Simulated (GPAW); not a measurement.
Entries from a set of simulations; values are calculated unless marked as measured.

### The basis that the transmission of a Cr chain with a V atom on top of one atom needs

The cell holds 12 atoms: 11 Cr and 1 V. Its edges and angles: a = 9.000 Å, b = 9.000 Å, c = 26.400 Å, α = 90.0°, β = 90.0°, γ = 90.0°. Regions: left lead, 5 atoms (5 Cr); channel, 2 atoms (1 Cr and 1 V); right lead, 5 atoms (5 Cr). Vacuum lies along a and b. The structure is stacked along c, and the current runs across the ab planes.

```xyz
12
Lattice="9.0000 0.0000 0.0000 0.0000 9.0000 0.0000 0.0000 0.0000 26.4000" Properties=species:S:1:pos:R:3
Cr    4.5000    4.5000    1.2000
Cr    4.5000    4.5000    3.6000
Cr    4.5000    4.5000    6.0000
Cr    4.5000    4.5000    8.4000
Cr    4.5000    4.5000   10.8000
Cr    4.5000    4.5000   13.2000
V     6.6973    4.5000   13.2000
Cr    4.5000    4.5000   15.6000
Cr    4.5000    4.5000   18.0000
Cr    4.5000    4.5000   20.4000
Cr    4.5000    4.5000   22.8000
Cr    4.5000    4.5000   25.2000
```

```
method                                             : GPAW LCAO, PAW setups; Landauer transmission from Green's functions with principal layers (ASE), zero bias (and 1 further level or step)
program                                            : GPAW 26.7.0
settings of one run                                : DZP basis, PBE, grid spacing 0.18 Å, smearing width 0.1 eV, energies (-2, 2, 0.05) eV, broadening 0.0001 eV, 1×1×3 SCF mesh, 16 k-points along the leads, period 7.2 Å, temperature 500 K, bias (0.1, 0.2, 0.5, 1, 1.5, 2) V, collinear spin, starting moments 4 4 4 4 4 4 2 4 4 4 4 4 μB
cost                                               : 6 runs, 16 min in all on 1 thread of Arm Neoverse V2, shared host (the runs of this entry)
notes                                              : The geometry was built from estimated bond lengths and not relaxed, so the numbers describe this model structure. The currents use the zero-bias T(E) throughout, which holds only while the bias is small against the distance to the nearest feature. One magnetic start was tried; another order may lie lower. Within about eight thermal energies of the Fermi level ln T(E) bends sharply from one computed energy to the next, or the lead’s channel count changes, so the thermal averages, above all the thermopower, rest on an interpolation that may be rough.
conductance                                        : 0.976 G₀
transmission at the Fermi level, mean of the spins : 0.870
```

In the dzp basis the junction conducts 0.976 G₀ at 500 K, with T = 0.870 as the mean of the two spins at the Fermi level; no smaller basis tried comes within 10 % of that conductance. The conductance differs from T at the Fermi level because it averages T(E) over the thermal window, about 0.15 eV wide, in which T changes.

[Logs are printed without paths, hosts, clocks, repeated set-up lines and the standing remarks that a program may print on its own settings, such as how far it seeks lower states.]

[Hosts, paths, dates, database ids (printed as entryN), source tags and the programs' standing remarks are cut or masked in the printed files.]
